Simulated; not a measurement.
# Electron–phonon scattering in Au-Al-Al-Au stack of (111) layers, part 2 of 4

Wanted: the electron–phonon coupling λ, α²F(ω) and the phonon-limited resistivity of Au-Al-Al-Au stack of (111) layers, on meshes from cheap to dear.

DFT PBEsol, scalar-relativistic, plane waves, PAW; PAW set soft_1.

So far. Step 5 (Relaxing tightly for phonons): Little changed from the start: no atom moved by 0.005 Å and no cell edge by 0.1 %.

**6. Phonons by linear response: q 2×2×1, k 6×6×1**

Before any scattering is computed, the phonons show whether the structure is a minimum.

input.yaml

```yaml
crystal:
  lattice:
    - [2.9186906146, 0.0, 0.0]
    - [-1.4593453073, 2.527660218, 0.0]
    - [0.0, 0.0, 37.8296148056]
  atoms:
    - { symbol: Au, position: [0.0, 0.0, 0.1553554897] }
    - { symbol: Al, position: [0.3333333333, 0.6666666667, 0.2088721601] }
    - { symbol: Al, position: [0.6666666667, 0.3333333333, 0.267337024] }
    - { symbol: Au, position: [0.0, 0.0, 0.3208536944] }
  periodic: [true, true, false]
kpoints:
  mp_grid: { grid: [6, 6, 1] }
hamiltonian:
  xc: pbesol
  pseudopotentials: { kind: paw, paw: { folder: soft_1 }, xc_functional: pbe }
scf:
  occupations: { method: methfessel_paxton, width: 0.2 }
output:
  eigenvalues: true
phonons:
  method: dfpt
  qmesh: [2, 2, 1]
  temperatures: { t_max: 1000, t_step: 50 }
  qpath:
    path:
      - [0.0, 0.0, 0.0]
      - [0.5, 0.0, 0.0]
      - [0.33333333, 0.33333333, 0.0]
      - [0.0, 0.0, 0.0]
    npoints: 10
```

Launch:

```console
$ dft run input.yaml --threads 4 --pin off --max-ram 12288MiB --backend cpu --events-out ev --progress --plain --runs-dir out
```

Numbers of over 12 decimals in the logs are rounded to 6 here.

Log:

```text
Warning: crystal.symmetry: narrowed to the stabiliser of the run's FFT grids — unitary ops 12 → 6. A phonons.method: dfpt run fills in the rows of the dynamical matrix that it does not solve by its symmetry operations, which is exact only for operations that map its FFT grids onto themselves: filled in by any other, the frequencies could depend on the order in which like atoms are typed, or, by more than the grids' own error, on where the crystal sits among the grids' points. Excluded: 6 operations. The run can therefore solve more perturbations, solve them on more k-points, or both, and cost more. [rest of the remark cut]
[...]
Crystal: 4 atoms, lattice volume = 279.086 Å³
Basis set: ecut = 420 eV, 5407 PW (Γ), exchange–correlation on 40×40×512 points (8 copies of the dense FFT grid, shifted against one another)
Bands: 27, of which v1, the nominal top of the filled ones, is band 22 counted from 1 (21 counted from 0)
Symmetry: 12 space group operations
k-points: 7 of 36 (irreducible under 6 space group operations, time reversal used)
[...]
SCF iter   1: F=—  HF=-27069.113021 eV  |F-HF|=—  |Δ(HF+E_count)|=         —  Δρ=4.70e-2  dr2=2.30e1  ethr=3.10e-3  ⟨swp⟩=15.9  Hψ=1616  notcnv=0
[...]
SCF iter  15: F=-27066.628195 eV  HF=-27066.628195 eV  |F-HF|=9.82e-11  |Δ(HF+E_count)|=  3.64e-11  S|Δr|=    0.00e0  Δρ=1.09e-8  dr2=8.66e-13  ethr=1.00e-12  ⟨swp⟩=19.1  Hψ=1645  notcnv=0
SCF 1 converged in 15 iterations: F = -27066.628195 eV  dr2 = 8.66e-13
[...]
phonons: the bands overlap, so this run is a metal and interpolates without the dipole-dipole term. If the crystal is really an insulator or semiconductor, its LO-TO splitting is missing
NSCF: frozen V_eff on 7 k-points
[...]
DFPT response loops at q = (0, 0, 0) (fractional): preconditioner auto → none (partly filled bands, converged f_vac=0.724); β = 0.50; Broyden in place of MSR1
[...]
SCF converged after 15 iterations
Stability not checked: this state was not tested for a lower state beside it, because cold or Methfessel-Paxton smearing, or corrected tetrahedra, fill the levels in a way that the test cannot read (fill_not_monotonic; see scf.lower_state_search)
Free energy (F): -27066.628195 eV
[...]
Internal energy: -27066.624739 eV  (E = F + TS)
E sigma→0 (E₀):  -27066.627331 eV
Entropy (-TS):   -0.003457 eV (-0.864 meV/atom)
Fermi energy:    -5.002119 eV
[...]
--- Band table (eV; the first three rows and the last of 7) ---
  k-point 0: bands = [... 18 lower, -8.2284, -8.2275, -8.2275, -7.2798, -5.7350, -2.1674, -0.1947 (-0.2099°), 0.0179, ... 1 higher]
  k-point 1: bands = [... 18 lower, -8.9543, -8.3464, -8.3450, -6.5026, -4.5528, -1.4320, 0.4333 (0.4206°), 0.4628, ... 1 higher]
  k-point 2: bands = [... 18 lower, -8.2048, -7.7428, -7.7427, -5.2126, -4.5286, -2.1043, -1.6878, 0.7837, ... 1 higher]
  k-point 6: bands = [... 18 lower, -6.9160, -6.9160, -6.5952, -4.9419, -3.1928, -3.1928, -2.5800, -1.0562, ... 1 higher]
  ° read free of the cell's end (the report's vacuum.weakly_bound_levels)
--- Phonons (Γ-DFPT): 8 representative perturbations + reference (Σ response iterations 38) ---
  ASR residual: 2.472e-5 → 0.000e0 eV/Å²; symmetrization residual: 1.294e-5 eV/Å²
  The last average, over the group as it would stand without the narrowing to the FFT grids, took up to 1.228e-5 eV/Å² of the zone centre's force constants
  ASR residual per site (eV/Å²): 2.47e-5 5.55e-6 1.70e-5 1.55e-5
  Γ frequencies (cm⁻¹): 0.00 0.00 0.00 27.03 27.03 55.47 114.97 114.97 164.60 164.60 237.83 352.38
--- Phonons (arbitrary-q DFPT): 2 irreducible q on the 2×2×1 mesh ---
  q = [0.0000, 0.0000, 0.0000] (star 1, of the zone-centre solve; hermiticity 3.07e-6, symmetrization 3.66e-12, taken by the last average 1.45e-6): -0.00 0.00 0.00 27.03 27.03 55.47 114.97 114.97 164.60 164.60 237.83 352.38
  q = [0.0000, -0.5000, 0.0000] (star 3, 12 solved perturbations on 13 of 36 k-point pairs; hermiticity 3.05e-6, symmetrization 1.13e-6, taken by the last average 1.15e-6): 45.99 46.85 50.00 58.28 110.29 110.75 168.52 211.74 221.87 246.67 313.05 317.25
  sum rule: each row above includes the acoustic sum rule's correction from the zone centre's row sums; it moved no ω² by more than (0.41 cm⁻¹)²
  mesh force constants: q→R imaginary residual 2.06e-17; ASR residual 2.472e-5 → 0.000e0 eV/Å²; symmetrization residual 6.217e-15 eV/Å²
  interpolated dispersion: 31 rows × 12 modes
  density of states and harmonic sums: on the 24×24×1 q-mesh, interpolated from the force constants of a 2×2×1 supercell (no non-analytic term)
  largest difference from the sums on the solved wave vectors: F 1.55e-1 eV, S 2.15e-4 and C_V 5.97e-5 eV/K
  zero-point energy: 0.110648 eV/cell   skipped modes (ω ≤ 0): 7, of them read as no rigid motion or as one in doubt: 4 (5.208e-2 modes/cell left out, lowest -12.11 cm⁻¹)   left out of the sums: 4.77e-3 of the cell's modes: C_V's classical limit lies that fraction below 3 k_B per atom; for a crystal, a wire or a layer, F and S can be off by more, and a phonons.interpolated_qmesh denser along its periods is the remedy for the sampling
```

The job ended after 77 s (4 threads of Arm Neoverse V1, shared host; peak memory 0.94 GiB).

Numbers from this step:

* zero-point energy: 0.1106 eV/cell
* share of imaginary modes in the plain interpolation between solved wavevectors: 0.0057
* highest frequency, solved or plainly interpolated: 352.4 cm⁻¹

Solved on the 2×2×1 mesh alone; all other wavevectors are interpolated. Phonon branches along the path, in cm⁻¹:

```tsv
point	branch 1	branch 2	branch 3	branch 4	branch 9	branch 10	branch 11	branch 12
Γ	0	0	0	27	165	165	238	352
halfway	33	37	39	44	203	213	265	327
M	46	47	50	58	222	247	313	317
halfway	46	53	63	69	242	247	305	308
K	48	50	83	83	240	276	293	293
halfway	33	41	52	52	204	232	272	321
Γ	0	0	0	27	165	165	238	352
```

Among the solved wavevectors the lowest mode, translations apart, is 27 cm⁻¹, so these are real on this k mesh.

**7. Electron–phonon run: q 2×2×1, k 6×6×1, scattering 12×12×1**

The cheapest meshes give a first estimate and the cost of a run.

Edit input.yaml of step 6 so:

```diff
@@ -31 +31,6 @@
     npoints: 10
+  electrical_resistivity:
+    mesh: [12, 12, 1]
+    temperatures: [20.0, 50.0, 77.0, 100.0, 150.0, 200.0, 300.0, 400.0, 600.0, 800.0]
+  superconductivity: { mesh: [12, 12, 1], eliashberg_equations: false }
+  electron_occupations: "off"
```

Log:

```text
[the first part of the log is left out]
  E_hartree    = 74261.237774
  E_xc         = -503.340076
  E_vxc        = -581.150823  (∫ρ·V_xc dr)
  E_paw        = -20093.706689  (= ΣΔE_a)
  E_vpaw       = -803.235045  (= ΣTr[D̂ρ^β])
  E_aug_tail   = 0.003210  (compensation charges beyond the density's cutoff)
  E_ewald      = 67854.791627
  E_core_change = 0.657332  (= ΣΔE_core)
  E_smearing   = -0.003457  (= −TS)
  E_closure    = 0.000000  (closes the sum)
  Σ components = -27066.628195   (vs F -27066.628195, Δ=0.00e0)
--- Band table (eV; the first three rows and the last of 7) ---
  k-point 0: bands = ["-110.7117", "-110.7117", "-62.0999", "-62.0999", "-61.9111", "-61.9111", "-61.9111", "-61.9111", "-15.6945", "-14.3519", "-12.5679", "-11.3244", "-9.5926", "-9.4594", "-9.4594", "-9.4593", "-9.4593", "-8.2284", "-8.2284", "-8.2275", "-8.2275", "-7.2798", "-5.7350", "-2.1674", "-0.1947 (-0.2099°)", "0.0179", "0.7294"]
  k-point 1: bands = ["-110.7100", "-110.7100", "-62.0957", "-62.0957", "-61.9480", "-61.9480", "-61.9205", "-61.9205", "-15.0594", "-13.6690", "-11.8049", "-10.8689", "-9.7537", "-9.7255", "-9.3771", "-8.9596", "-8.9594", "-8.9572", "-8.9543", "-8.3464", "-8.3450", "-6.5026", "-4.5528", "-1.4320", "0.4333 (0.4206°)", "0.4628", "0.7690"]
  k-point 2: bands = ["-110.7067", "-110.7067", "-62.0871", "-62.0871", "-62.0214", "-62.0214", "-61.9393", "-61.9393", "-13.3249", "-12.2123", "-11.1121", "-10.8527", "-10.1023", "-9.7450", "-8.9308", "-8.6179", "-8.6153", "-8.5838", "-8.2048", "-7.7428", "-7.7427", "-5.2126", "-4.5286", "-2.1043", "-1.6878", "0.7837", "1.2794"]
  k-point 6: bands = ["-110.7042", "-110.7042", "-62.0806", "-62.0806", "-62.0153", "-62.0153", "-62.0145", "-62.0145", "-10.7370", "-10.7370", "-10.3287", "-10.3287", "-9.7600", "-9.4459", "-9.3462", "-9.3462", "-9.3394", "-9.3394", "-6.9160", "-6.9160", "-6.5952", "-4.9419", "-3.1928", "-3.1928", "-2.5800", "-1.0562", "-1.0562"]
  ° read free of the cell's end (the report's vacuum.weakly_bound_levels)
--- Phonons (Γ-DFPT): 8 representative perturbations + reference (Σ response iterations 38) ---
  ASR residual: 1.396e-5 → 0.000e0 eV/Å²; symmetrization residual: 5.419e-7 eV/Å²
  The last average, over the group as it would stand without the narrowing to the FFT grids, took up to 4.274e-7 eV/Å² of the zone centre's force constants
  ASR residual per site (eV/Å²): 1.22e-5 1.37e-5 1.40e-5 1.24e-5
  Γ frequencies (cm⁻¹): 0.00 0.00 0.00 27.03 27.03 55.47 114.97 114.97 164.60 164.60 237.83 352.38
--- Phonons (arbitrary-q DFPT): 2 irreducible q on the 2×2×1 mesh ---
  q = [0.0000, 0.0000, 0.0000] (star 1, of the zone-centre solve; hermiticity 1.28e-7, symmetrization 3.66e-12, taken by the last average 5.06e-8): -0.00 -0.00 0.00 27.03 27.03 55.47 114.97 114.97 164.60 164.60 237.83 352.38
  q = [0.0000, -0.5000, 0.0000] (star 3, 12 solved perturbations on 13 of 36 k-point pairs; hermiticity 4.89e-6, symmetrization 2.24e-6, taken by the last average 5.06e-8): 45.99 46.85 50.00 58.28 110.29 110.75 168.52 211.74 221.87 246.67 313.05 317.25
  sum rule: each row above includes the acoustic sum rule's correction from the zone centre's row sums; it moved no ω² by more than (0.38 cm⁻¹)²
  mesh force constants: q→R imaginary residual 2.06e-17; ASR residual 1.396e-5 → 0.000e0 eV/Å²; symmetrization residual 6.217e-15 eV/Å²
  interpolated dispersion: 31 rows × 12 modes
  density of states and harmonic sums: on the 24×24×1 q-mesh, interpolated from the force constants of a 2×2×1 supercell (no non-analytic term)
  largest difference from the sums on the solved wave vectors: F 1.55e-1 eV, S 2.15e-4 and C_V 5.97e-5 eV/K
  zero-point energy: 0.110648 eV/cell   skipped modes (ω ≤ 0): 7, of them read as no rigid motion or as one in doubt: 4 (5.208e-2 modes/cell left out, lowest -12.11 cm⁻¹)   left out of the sums: 4.77e-3 of the cell's modes: C_V's classical limit lies that fraction below 3 k_B per atom; for a crystal, a wire or a layer, F and S can be off by more, and a phonons.interpolated_qmesh denser along its periods is the remedy for the sampling
Error: electrical resistivity: the mode of lowest frequency at the wavevector [0.0000, 0.0833, 0.0000] is imaginary, -11.36 cm⁻¹ (written negative): every mode at the wavevectors of the force constants' own supercell is real, and this one is interpolated between them; take force constants of more repeats (phonons.supercell, under dfpt phonons.qmesh), or, with a block electrical_resistivity or superconductivity, name a file of force constants under which the crystal is stable (phonons.electron_phonon_force_constants)
The harmonic force constants that this run solved are whole in <dir>
```

Elapsed: 71 s, on 4 threads; peak memory 0.95 GiB.

The run ended with an error.

The program's message: “electrical resistivity: the mode of lowest frequency at the wavevector [0.0000, 0.0833, 0.0000] is imaginary, -11.36 cm⁻¹ (written negative): every mode at the wavevectors of the force constants' own …”

The run stops because a mode is imaginary on the scattering mesh, where no scattering rate is defined; denser k meshes, other smearings and, between solved wavevectors, finer q meshes show whether the instability is real.

(Continued in part 3 of 4.)

[Logs are printed without paths, hosts, clocks, repeated set-up lines and the standing remarks that a program may print on its own settings, such as how far it seeks lower states.]

[Hosts, paths, dates, database ids (printed as entryN), source tags and the programs' standing remarks are cut or masked in the printed files.]
